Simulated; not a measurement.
# Calculated records

```json
{"subject": "LuBe3: relaxing a made-up structure", "lattice_ang": [[0.0, 2.9391, 2.9391], [2.9391, 0.0, 2.9391], [2.9391, 2.9391, -0.0]], "atoms": [["Lu", 0.0, 1.0, 1.0], ["Be", 0.75, 0.75, 0.75], ["Be", 0.25, 0.25, 0.25], ["Be", 0.5, 0.5, 0.5]], "method": "DFT, PBE, plane-wave PAW, files of the set soft_1, scalar-relativistic, no spin, cell and ions relaxed at zero pressure; PAW set soft_1 (and 1 further level or step)", "program": "unnamed code", "settings_of_one_run": "cutoff 420 eV, 8×8×8 k-mesh, Fermi-Dirac occupations, smearing width 0.05 eV, PAW set soft 1", "cost": "2 runs, 3.9 s in all on 4 threads of Arm Neoverse V2, shared host (the runs of this entry)", "notes": "Bands cross the Fermi level, so it is a metal or semimetal at this level. The electron count is odd, which forces that without spin polarisation or a larger cell. Spin-orbit coupling is left out, which can matter for elements this heavy.", "results": {"space_group_relaxed": "Fm-3m", "conventional_cell": "a = 5.878, b = 5.878, c = 5.878 Å; α = 90.0°, β = 90.0°, γ = 90.0°", "volume_per_atom": "12.69 Å³ (guess 12.30)"}}
```

[Logs are printed without paths, hosts, clocks, repeated set-up lines and the standing remarks that a program may print on its own settings, such as how far it seeks lower states.]

[Hosts, paths, dates, database ids (printed as entryN), source tags and the programs' standing remarks are cut or masked in the printed files.]
